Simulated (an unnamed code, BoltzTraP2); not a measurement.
**CdGeS2 (invented, alpha-NaFeO2 type): band edges, effective masses and transport**

Wanted: the gap, valleys, effective masses and constant-relaxation-time transport of CdGeS2 (invented, alpha-NaFeO2 type).

Main program and level: unnamed code; DFT PBE, scalar-relativistic, plane waves, PAW.

## 1. The structure

Symmetry: R-3m, No. 166, trigonal system. The conventional cell has a = 3.790 Å, b = 3.790 Å, c = 18.568 Å, α = 90.00°, β = 90.00°, γ = 120.00°. Nearest to Cd lie 6 S at 2.68 Å. Nearest to Ge lie 6 S at 2.68 Å. Nearest to S lie 3 Cd at 2.68 Å and 3 Ge at 2.68 Å. Farther neighbours and most contacts between anions are not listed.

Coordinates:

```cif
data_structure
_symmetry_space_group_name_H-M 'R-3m:H'
_symmetry_Int_Tables_number 166
_cell_length_a 3.7901
_cell_length_b 3.7901
_cell_length_c 18.5676
_cell_angle_alpha 90.000
_cell_angle_beta 90.000
_cell_angle_gamma 120.000
_cell_volume 230.99
loop_
_atom_site_label
_atom_site_type_symbol
_atom_site_symmetry_multiplicity
_atom_site_Wyckoff_symbol
_atom_site_fract_x
_atom_site_fract_y
_atom_site_fract_z
_atom_site_occupancy
Cd1 Cd 3 a 0.00000 0.00000 0.00000 1
Ge1 Ge 3 b 0.66667 0.33333 0.83333 1
S1 S 6 c 0.33333 0.66667 0.91667 1
```

## 2. A first look on a coarse mesh

A coarse mesh with broad smearing shows cheaply whether there is a gap and how far the cell is from rest. The later settings follow from it.

File input.yaml:

```yaml
crystal:
  lattice:
    - [1.895046, 1.094105, 6.189195]
    - [-1.895046, 1.094105, 6.189195]
    - [0.0, -2.188211, 6.189195]
  atoms:
    - { symbol: Cd, position: [1.0, 0.0, 0.0] }
    - { symbol: Ge, position: [0.5, 0.5, 0.5] }
    - { symbol: S, position: [0.25, 0.25, 0.25] }
    - { symbol: S, position: [0.75, 0.75, 0.75] }
kpoints:
  mp_grid: { grid: [6, 6, 6] }
hamiltonian:
  xc: pbe
scf:
  occupations: { method: gaussian, width: 0.1 }
output:
  forces: true
  stress: true
  eigenvalues: true
```

The run is started by

```sh
$ dft run input.yaml --threads 2 --pin off --max-ram 5120MiB --backend cpu --events-out ev --progress --plain --runs-dir out
```

Numbers of over 12 decimals in the logs are rounded to 6 here.

Output:

```text
basis.fft_grid_basis auto: the FFT boxes are laid along the combinations [[1, 0, -1], [0, 1, -1], [0, 0, 1]] of the cell's own vectors, 3.790, 3.790 and 6.565 Å long. The dense box has 27×27×45 points. Along the cell's own vectors, as sized, it would have 45×45×45, 2.78 times as many. Of the 12 symmetry operations that the crystal satisfies within crystal.symmetry.tolerance (time reversal apart; of a slab, those that [...]
Engine: dft, x86_64-unknown-linux-gnu
Pseudopotentials: kind: paw
Pseudopotential: Cd, paw, valence charge 20, recommended cutoff 420 eV (normal), Cd.paw
Pseudopotential: Ge, paw, valence charge 14, recommended cutoff 420 eV (normal), Ge.paw
Pseudopotential: S, paw, valence charge 6, recommended cutoff 420 eV (normal), S.paw
Functional definition: PBE
  parameter kappa = 0.804
  parameter beta = 0.066725
  exchange = pbe_x(kappa = kappa, mu = beta*pi^2/3)
  correlation = pbe_c(beta = beta)
Crystal: 4 atoms, lattice volume = 76.995 Å³
Basis set: ecut = 420 eV, 1503 PW (Γ), FFT grids on a1−a3, a2−a3, a3, exchange–correlation on 54×54×90 points (8 copies of the dense FFT grid, shifted against one another)
Bands: 28, of which v1, the nominal top of the filled ones, is band 23 counted from 1 (22 counted from 0)
Symmetry: 12 space group operations
Space group: R-3m (ITA 166), of the structure as read, at distance tolerance 4.3e-5 Å
k-points: 32 of 216
Non-local potential: Cd, projectors of the file, l = 0: 3, l = 1: 2, l = 2: 2, l = 3: 1
Non-local potential: Ge, projectors of the file, l = 0: 2, l = 1: 2, l = 2: 3, l = 3: 1
Non-local potential: S, projectors of the file, l = 0: 2, l = 1: 2, l = 2: 2
PAW form: soft (Blöchl's): semilocal exchange-correlation on the pseudo side does not see the compensation charge
PAW one-centre angular grid: Cd, 590 points (default); XC on 64 Gauss nodes
PAW one-centre angular grid: Ge, 590 points (default); XC on 64 Gauss nodes
PAW one-centre angular grid: S, 110 points (default); XC on 64 Gauss nodes
Initial density: superposition of atomic densities (neutral atoms: chi_scale 0, normalization atom), corrected by the library's trained network
Initial wavefunctions: pseudopotential atomic-orbital guess
Functional: x = pbe(κ = 0.804, μ = 0.219515), c = pbe(β = 0.066725)
SCF iter   1: F=—  HF=-14354.877528 eV  |F-HF|=—  |Δ(HF+E_count)|=         —  Δρ=2.00e-3  dr2=3.94e-3  ethr=1.77e-3  ⟨swp⟩=5.1  Hψ=3467  notcnv=0
preconditioner: auto → Resta (q_TF=auto, 2.504 Å⁻¹)  ε∞=4.0  [insulator: Δε(μ)=0.441 eV  Ē_g=15.184 eV  σ=0.100 eV  W_gap=1.00  n_scr=22 (ndim 8)  ℏωp=26.1 eV  f_vac=0.000  D(μ)=0.00/eV (n_scr^D=0)  ε∞_Penn≈4.0]
SCF iter   2: F=—  HF=-14354.877387 eV  |F-HF|=—  |Δ(HF+E_count)|=   1.41e-4  Δρ=9.88e-4  dr2=6.19e-4  ethr=8.57e-6  ⟨swp⟩=2.0  Hψ=1525  notcnv=0
SCF iter   3: F=—  HF=-14354.877413 eV  |F-HF|=—  |Δ(HF+E_count)|=   2.65e-5  Δρ=2.96e-4  dr2=4.96e-5  ethr=1.35e-6  ⟨swp⟩=2.0  Hψ=1138  notcnv=0
SCF iter   4: F=—  HF=-14354.877418 eV  |F-HF|=—  |Δ(HF+E_count)|=   5.30e-6  Δρ=6.21e-5  dr2=1.73e-6  ethr=1.08e-7  ⟨swp⟩=2.1  Hψ=1281  notcnv=0
iter 5 did not close the SCF: its close was put off for the readings that it lacked (scf_convergence_deferred on its scf_iter line)
SCF iter   5: F=-14354.877419 eV  HF=-14354.877419 eV  |F-HF|=1.57e-9  |Δ(HF+E_count)|=   5.88e-7  Δρ=1.35e-5  dr2=7.22e-8  ethr=3.76e-9  ⟨swp⟩=2.0  Hψ=1552  notcnv=0
SCF iter   6: F=-14354.877419 eV  HF=-14354.877419 eV  |F-HF|=3.61e-9  |Δ(HF+E_count)|=   2.71e-8  Δρ=2.72e-6  dr2=2.93e-9  ethr=1.57e-10  ⟨swp⟩=5.1  Hψ=3966  notcnv=0
SCF 1 converged in 6 iterations: F = -14354.877419 eV  dr2 = 2.93e-9
  greatest PAW one-centre occupation: 1.000 electrons in one spin orbital (limit 2), on the Cd atom at site 0 (counted from 0), in its partial waves of l = 0
SCF converged after 6 iterations
Free energy (F): -14354.877419 eV
Harris-Foulkes:  -14354.877419 eV  (|F-HF|=3.61e-9)
Internal energy: -14354.877392 eV  (E = F + TS)
E sigma→0 (E₀):  -14354.877406 eV
Entropy (-TS):   -0.000027 eV (-0.007 meV/atom)
Fermi energy:    10.462316 eV
--- Per-component energies (eV) ---
  E_band       = -556.112398
  E_kinetic    = 829.846138
  E_local      = -6025.892478  (includes V_loc(G=0)·N_el)
  E_nonlocal   = 504.265979
  E_hartree    = 2724.782149
  E_xc         = -447.532917
  E_vxc        = -462.242508  (∫ρ·V_xc dr)
  E_paw        = -7297.766955  (= ΣΔE_a)
  E_vpaw       = -851.654015  (= ΣTr[D̂ρ^β])
  E_aug_tail   = 0.000309  (compensation charges beyond the density's cutoff)
  E_ewald      = -4642.579618
  E_smearing   = -0.000027  (= −TS)
  E_closure    = 0.000000  (closes the sum)
  Σ components = -14354.877419   (vs F -14354.877419, Δ=0.00e0)
--- Forces (eV/Å), atoms counted from 1 ---
  atom   1  Cd     0.00000000    -0.00000000     0.00000000
  atom   2  Ge    -0.00000000     0.00000000     0.00000000
  atom   3  S      0.00000000     0.00000000    -0.17224254
  atom   4  S     -0.00000000    -0.00000000     0.17224254
  max |Σ_I F_I| component: 1.85e-17 eV/Å
--- Stress (GPa, compression-positive) ---
        6.004729       0.000000       0.000000
        0.000000       6.004729       0.000000
       -0.000000       0.000000       4.465608
  P = ⅓ Tr σ = 5.4917 GPa (54.917 kbar)
--- Band table (eV; the first three rows and the last of 32) ---
  k-point 0: bands = [... 19 lower, 8.1150, 8.1152, 8.6747, 8.6747, 11.5597, 12.5603, 12.5603, 14.2287, ... 1 higher]
  k-point 1: bands = [... 19 lower, 7.8750, 8.0749, 8.2675, 9.8394, 11.5375, 13.0089, 13.2163, 15.1182, ... 1 higher]
  k-point 2: bands = [... 19 lower, 7.4285, 7.6774, 7.7339, 9.2332, 11.4006, 13.5583, 14.0562, 14.9961, ... 1 higher]
  k-point 31: bands = [... 19 lower, 8.2276, 8.4469, 8.4469, 10.0237, 11.3804, 13.2185, 13.2185, 14.7447, ... 1 higher]
```

Elapsed: 0.65 s, on 2 threads of AMD EPYC 9R45, shared host; peak memory 0.44 GiB.

In the SCF lines HF is the Harris–Foulkes energy and dr2 the Hartree energy of the density residual, in eV; the loop may stop once dr2 is under the threshold and the program's other checks hold. Hψ counts applications of the Hamiltonian.

This step gave:

```yaml
free_energy: -14354.8774 eV
pressure: 5.492 GPa
energy_per_atom: -3588.7194 eV
volume_per_atom: 19.25 Å³
vbm_k: 0, 0.1667, -0.1667
cbm_k: 0, 0, -0.5
gap_on_the_ground_state_mesh: 0.4213 eV
direct_gap_on_the_ground_state_mesh: 1.357 eV
```

Force by atom:

```tsv
atom	x (eV/Å)	y (eV/Å)	z (eV/Å)	size
Cd1	0.000	0.000	0.000	0.000
Ge2	0.000	0.000	0.000	0.000
S3	0.000	0.000	-0.172	0.172
S4	0.000	0.000	0.172	0.172
```

The cell starts compressed (5.5 GPa), and the mesh shows a gap of 0.42 eV.

## 3. Relaxation

Band edges move by tens of meV for each per cent of volume, so cell and ions are relaxed before anything is read from the bands.

input.yaml, the sections that differ from step 2:

```yaml
kpoints:
  mp_grid: { grid: [12, 12, 12] }
scf:
  occupations: { method: gaussian, width: 0.02 }
output:
  forces: true
  stress: true
  eigenvalues: true
  write_density: true
  write_potential: true
  elf: true
  volumetric_format: npy
relax:
  adjacent_minimum: "off"
  f_tol: 0.005
  max_steps: 80
  cell: { stress_tol: 0.05 }
# crystal, hamiltonian: as in step 2
```

Output:

```text
[...]
Crystal: 4 atoms, lattice volume = 76.995 Å³
Basis set: ecut = 420 eV, 1503 PW (Γ), FFT grids on a1−a2, a2, −a2+a3, exchange–correlation on 54×90×54 points (8 copies of the dense FFT grid, shifted against one another)
Bands: 28, of which v1, the nominal top of the filled ones, is band 23 counted from 1 (22 counted from 0)
Symmetry: 12 space group operations
[...]
k-points: 189 of 1728
[...]
SCF iter   1: F=—  HF=-14354.892127 eV  |F-HF|=—  |Δ(HF+E_count)|=         —  Δρ=1.85e-3  dr2=3.33e-3  ethr=1.77e-3  ⟨swp⟩=6.0  Hψ=21850  notcnv=0
[...]
SCF iter   6: F=-14354.892220 eV  HF=-14354.892220 eV  |F-HF|=1.41e-9  |Δ(HF+E_count)|=   2.45e-8  Δρ=3.79e-6  dr2=6.93e-9  ethr=2.17e-10  ⟨swp⟩=10.5  Hψ=34738  notcnv=0
SCF 1 converged in 6 iterations: F = -14354.892220 eV  dr2 = 6.93e-9
[...]
relax step   1: F+E_penalty+E_count = -14354.89221958 eV  Δ(F+E_penalty+E_count) = +0.000e0 eV  max|allowed force component| = 1.853e-1 eV/Å  Δτ_max = 0.0000 Å  P = +5.438 GPa  Ω = 76.995 Å³  (6 SCF iters, dr2 threshold 1.00e-7 eV, accepted)
Crystal: 4 atoms, lattice volume = 84.040 Å³
Basis set: ecut = 420 eV, 1659 PW (Γ), FFT grids on a1−a2, a2, −a2+a3, exchange–correlation on 54×90×54 points (8 copies of the dense FFT grid, shifted against one another)
[...]
iter 1 solved again at ethr=1.77e-5 eV; its pass at ethr=3.10e-3 eV (dr2=8.12e-3 eV) is discarded
[...]
SCF iter   6: F=-14354.969993 eV  HF=-14354.969993 eV  |F-HF|=1.50e-7  |Δ(HF+E_count)|=   1.88e-6  Δρ=8.90e-6  dr2=5.70e-8  ethr=8.70e-10  ⟨swp⟩=9.5  Hψ=37199  notcnv=0
SCF 2 converged in 6 iterations: F = -14354.969993 eV  dr2 = 5.70e-8
relax step   2: F+E_penalty+E_count = -14354.96999306 eV  Δ(F+E_penalty+E_count) = -7.777e-2 eV  max|allowed force component| = 1.377e-1 eV/Å  Δτ_max = 0.0313 Å  P = -1.460 GPa  Ω = 84.040 Å³  energy of the carried Pulay correction = -1.414e-3 eV  (6 SCF iters, dr2 threshold 4.00e-7 eV, accepted)
Crystal: 4 atoms, lattice volume = 82.519 Å³
Basis set: ecut = 420 eV, 1635 PW (Γ), FFT grids on a1−a2, a2, −a2+a3, exchange–correlation on 54×90×54 points (8 copies of the dense FFT grid, shifted against one another)
[...]
SCF iter   5: F=-14354.982046 eV  HF=-14354.982046 eV  |F-HF|=1.32e-8  |Δ(HF+E_count)|=   3.10e-7  Δρ=1.29e-5  dr2=9.80e-8  ethr=8.70e-10  ⟨swp⟩=9.0  Hψ=40567  notcnv=0
SCF 3 converged in 5 iterations: F = -14354.982046 eV  dr2 = 9.80e-8
  Residual-converged pass: ⟨swp⟩=1.0  Hψ=6050  notcnv=0  max |occ|·‖R‖ = 7.0e-9 eV (tolerance 1.0e-8 eV)  dr2=9.80e-8  dr2_onsite=1.12e-7  max |Δocc| = 7.3e-99
relax step   3: F+E_penalty+E_count = -14354.98204559 eV  Δ(F+E_penalty+E_count) = -1.205e-2 eV  max|allowed force component| = 1.472e-2 eV/Å  Δτ_max = 0.0164 Å  P = -0.192 GPa  Ω = 82.519 Å³  energy of the carried Pulay correction = -1.119e-3 eV  (5 SCF iters, dr2 threshold 4.00e-7 eV, accepted)
[...]
relax step   4: F+E_penalty+E_count = -14354.98225409 eV  Δ(F+E_penalty+E_count) = -2.085e-4 eV  max|allowed force component| = 1.391e-3 eV/Å  Δτ_max = 0.0019 Å  P = +0.008 GPa  Ω = 82.287 Å³  energy of the carried Pulay correction = -1.074e-3 eV  (4 SCF iters, dr2 threshold 1.06e-7 eV, accepted)
[...]
SCF iter   7: F=-14354.983249 eV  HF=-14354.983249 eV  |F-HF|=1.09e-11  |Δ(HF+E_count)|=  6.37e-10  Δρ=2.32e-7  dr2=2.62e-11  ethr=1.00e-12  ⟨swp⟩=4.1  Hψ=25352  notcnv=0
SCF 5 converged in 7 iterations: F = -14354.983249 eV  dr2 = 2.62e-11
relax step   5: F+E_penalty+E_count = -14354.98324882 eV  Δ(F+E_penalty+E_count) = -9.947e-4 eV  max|allowed force component| = 1.467e-3 eV/Å  Δτ_max = 0.0000 Å  P = +0.004 GPa  Ω = 82.287 Å³  stress off target by 4.26e-3 GPa  SCF on the basis re-selected at this cell (its energy is not comparable with the rows above)  (7 SCF iters)
basis re-selected at this cell: Δ(F+E_penalty+E_count) = -9.947e-4 eV, ΔP = -0.004 GPa vs the last step (what re-selecting the basis moved, of the pressure what is left beyond the Pulay correction that the steps carried, after the strain that the cell walked since its last selection, with what the two solves' SCF thresholds leave and, on support functions, any second-order correction that the steps lacked; it is no m [...]
SCF converged after 7 iterations
Free energy (F): -14354.983249 eV
[...]
Internal energy: -14354.983249 eV  (E = F + TS)
E sigma→0 (E₀):  -14354.983249 eV
Fermi energy:    9.336094 eV
[...]
--- Forces (eV/Å), atoms counted from 1 ---
  atom   1  Cd     0.00000000    -0.00000000    -0.00000000
  atom   2  Ge     0.00000000     0.00000000     0.00000000
  atom   3  S      0.00000000     0.00000000    -0.00146726
  atom   4  S      0.00000000    -0.00000000     0.00146726
  max |Σ_I F_I| component: 0.00e0 eV/Å
--- Stress (GPa, compression-positive) ---
        0.004068       0.000000      -0.000000
        0.000000       0.004068      -0.000000
       -0.000000      -0.000000       0.004263
  P = ⅓ Tr σ = 0.0041 GPa (0.041 kbar)
--- Band table (eV; the first three rows and the last of 189) ---
  k-point 0: bands = [... 19 lower, 7.1776, 7.3507, 7.6560, 7.6560, 10.3896, 11.4567, 11.4567, 12.6640, ... 1 higher]
  k-point 1: bands = [... 19 lower, 7.1277, 7.3302, 7.5554, 7.9379, 10.6806, 11.0524, 11.6308, 13.4060, ... 1 higher]
  k-point 2: bands = [... 19 lower, 6.9378, 7.2704, 7.3200, 8.6710, 10.3569, 11.7304, 12.0514, 13.8089, ... 1 higher]
  k-point 188: bands = [... 19 lower, 7.2929, 7.4377, 7.4377, 8.7737, 10.1355, 12.0415, 12.0415, 13.7484, ... 1 higher]
--- Relaxed structure (4 steps of the walk, 4 accepted, 1 SCFs on fresh bases) ---
  F+E_penalty+E_count = -14354.98324882 eV   max|allowed force component| = 1.467e-3 eV/Å   (the final SCF, on the basis selected at the relaxed cell)
  cell:  # Å, volume = 82.2865 Å³
    - [1.948921, 1.125210, 6.253881]
    - [-1.948921, 1.125210, 6.253881]
    - [0, -2.250421, 6.253881]
  atoms:
    - { symbol: Cd, position: [1.0, 0.0, -5.551115123125783e-17] }
    - { symbol: Ge, position: [0.5, 0.5, 0.500000] }
    - { symbol: S, position: [0.249299, 0.249299, 0.249299] }
    - { symbol: S, position: [0.750701, 0.750701, 0.750701] }
```

The job ended after 17 s (2 threads; peak memory 0.69 GiB; 33 s of CPU time).

Relaxation path:

```tsv
step	energy less that of the first step (eV)	largest force component (eV/Å)	pressure (GPa)	volume (Å³)
1	0.0000	0.1853	5.44	77.00
2	-0.0778	0.1377	-1.46	84.04
3	-0.0898	0.0147	-0.19	82.52
4	-0.0900	0.0014	0.01	82.29
5*	-0.0910	0.0015	0.00	82.29
```

Relaxation steps marked * repeat the geometry before them on a plane-wave basis chosen anew for their cell, so energy and pressure can jump there.

The run keeps the 12 symmetry operations that it works with, so distortions that break them were not tested.

```tsv
conventional cell, symmetrised	before	after	change
a (Å)	3.790	3.898	+2.8 %
b (Å)	3.790	3.898	+2.8 %
c (Å)	18.568	18.762	+1.0 %
volume (Å³/atom)	19.25	20.57	+6.9 %
```

The atoms that moved most (Å, as changes of fractional coordinates times the final cell):

```tsv
atom	dx	dy	dz	length
S4	0.000	0.000	0.013	0.013
S3	0.000	0.000	-0.013	0.013
```

Numbers from this step:

```yaml
free_energy: -14354.9832 eV
pressure: 0.004133 GPa
energy_per_atom: -3588.7458 eV
volume_per_atom: 20.57 Å³
cbm_k: 0.25, -0.5, -0.25
gap_on_the_ground_state_mesh: 0.5699 eV
direct_gap_on_the_ground_state_mesh: 1.362 eV
```

Electrostatic potential energy in the ac plane of the conventional cell at fractional y = 0.000, with atoms of Cd and Ge and S within 0.2 Å of it. With pseudopotentials it is smooth inside the atoms' cores, unlike the true potential.

Values in eV, 24 rows by 14 columns, each cell a mean:
```
-19 -15 -10  -1   8  11  12  12  11  10   5  -5 -13 -17
  5   7   9  10  11  10  10  10  10  11  11  10   8   6
 13  13  12  12  11  10   9   9   9  11  12  12  13  13
 13  13  12  11  10   8   7   6   7   9  11  12  12  13
  3   6   9  10  10   9   8   7   8   9  10  10   7   4
-22 -24 -17   2  10  11  12  12  12  11   8  -6 -21 -23
-20 -19 -10   4  10  11  11  11  11  11   8  -1 -15 -20
  9  10  11  11  10   8   6   6   7   9  10  11  10   9
 13  13  12  11  10   9   7   7   8   9  11  12  12  13
 12  12  12  12  11  10   9   9   9  11  12  12  12  12
  1   3   6   9  11  11  10  10  10  11  10   8   5   1
-26 -24 -17  -3   7  11  12  12  11  10   4  -9 -21 -25
-23 -20 -13   0   8  11  12  12  11  10   6  -5 -16 -22
  6   7   9  10  11  10  10   9  10  11  11  10   8   6
 12  13  12  12  11  10   9   9   9  11  12  12  12  13
 13  13  12  11  10   8   6   6   7   9  10  12  12  13
  4   6   9  10  10   9   7   7   8   9  10  10   8   5
-22 -24 -16   2  10  11  12  11  11  11   8  -5 -21 -23
-21 -20 -11   4  10  11  11  11  11  11   8  -2 -16 -21
  9   9  10  11  10   8   7   7   7   9  10  11  10   9
 13  13  12  12  10   9   8   7   8   9  11  12  13  13
 12  12  12  12  11  10   9   9   9  11  12  12  12  12
  1   2   6   9  10  11  10  10  10  11  10   8   4   1
-22 -18 -13  -3   7  10  12  12  11   9   3  -8 -15 -20
```
Columns run along a (3.9 Å; values clipped at the 3rd and 97th percentile), rows up along c (18.8 Å), edges of the conventional cell, whose origin can differ from the input's. Atoms in or near the plane, at fractional coordinates: Cd at (0.00, 0.00), Ge at (0.00, 0.50), S at (0.00, 0.25), S at (0.00, 0.75).

Valence density in the ac plane of the conventional cell at fractional y = 0.000, with atoms of Cd and Ge and S within 0.2 Å of it. It is the smooth field of the valence electrons, not physical close to the nuclei.

Values in e/Å³, 24 rows by 14 columns, each cell a mean:
```
11  7  3  1  0  0  0  0  0  0  0  1  4  9
 0  0  0  0  0  0  0  0  0  0  0  0  0  0
 0  0  0  0  0  0  0  0  0  0  0  0  0  0
 0  0  0  0  0  0  0  0  0  0  0  0  0  0
 0  0  0  0  0  0  0  0  0  0  0  0  0  0
 1  1  1  1  0  0  0  0  0  0  0  1  1  1
 1  1  1  0  0  0  0  0  0  0  0  1  1  1
 0  0  0  0  0  0  0  0  0  0  0  0  0  0
 0  0  0  0  0  0  0  0  0  0  0  0  0  0
 0  0  0  0  0  0  0  0  0  0  0  0  0  0
 0  0  0  0  0  0  0  0  0  0  0  0  0  0
23  9  2  0  0  0  0  0  0  0  0  1  3 15
12  5  1  0  0  0  0  0  0  0  0  1  2  8
 0  0  0  0  0  0  0  0  0  0  0  0  0  0
 0  0  0  0  0  0  0  0  0  0  0  0  0  0
 0  0  0  0  0  0  0  0  0  0  0  0  0  0
 0  0  0  0  0  0  0  0  0  0  0  0  0  0
 1  1  1  1  0  0  0  0  0  0  0  1  1  1
 1  1  1  1  0  0  0  0  0  0  0  1  1  1
 0  0  0  0  0  0  0  0  0  0  0  0  0  0
 0  0  0  0  0  0  0  0  0  0  0  0  0  0
 0  0  0  0  0  0  0  0  0  0  0  0  0  0
 1  1  0  0  0  0  0  0  0  0  0  0  0  1
16 10  4  1  0  0  0  0  0  0  0  2  6 13
```
Columns run along a (3.9 Å), rows up along c (18.8 Å), edges of the conventional cell, whose origin can differ from the input's. Atoms in or near the plane, at fractional coordinates: Cd at (0.00, 0.00), Ge at (0.00, 0.50), S at (0.00, 0.25), S at (0.00, 0.75).

ELF in the ac plane of the conventional cell at fractional y = 0.000, with atoms of Cd and Ge and S within 0.2 Å of it. It is the smooth field of the valence electrons, not physical close to the nuclei.

Ten even steps from '_' (0.03) to '@' (0.82), each cell a mean:
```
##**==::..::::::::....--==**
......::==**######++--......
______..--++**##**++--..____
..____..::--====--::..______
%%##**==--::----------++##%%
==**@@@@##--..__::==%%@@%%++
**%%@@@@**::..__..==##@@@@##
****==--............::--++**
________..............______
______::==**####**++--..____
--------==++####**++--------
..::--==--::......::====--..
::::====--::::::::::--==--::
--::::--==**##%%##++--::::::
______..--++****++==::..____
________..............______
%%##**==::..........--++####
==**@@@@##--..__..==%%@@%%++
**%%@@@@**--....::==##@@@@##
****++--::--------::::==++**
______..::--======--..______
______::==**######++--..____
::::....--++####**==::....::
%%##==::..............--++##
```
Columns run along a (3.9 Å), rows up along c (18.8 Å), edges of the conventional cell, whose origin can differ from the input's. Atoms in or near the plane, at fractional coordinates: Cd at (0.00, 0.00), Ge at (0.00, 0.50), S at (0.00, 0.25), S at (0.00, 0.75).

(Part 1 of 3 ends here.)

[Launcher and loader lines and one remark on files are left out of these logs.]

[Logs are printed without paths, hosts, clocks, repeated set-up lines and the standing remarks that a program may print on its own settings, such as how far it seeks lower states.]

[Hosts, paths, dates, database ids (printed as entryN), source tags and the programs' standing remarks are cut or masked in the printed files.]
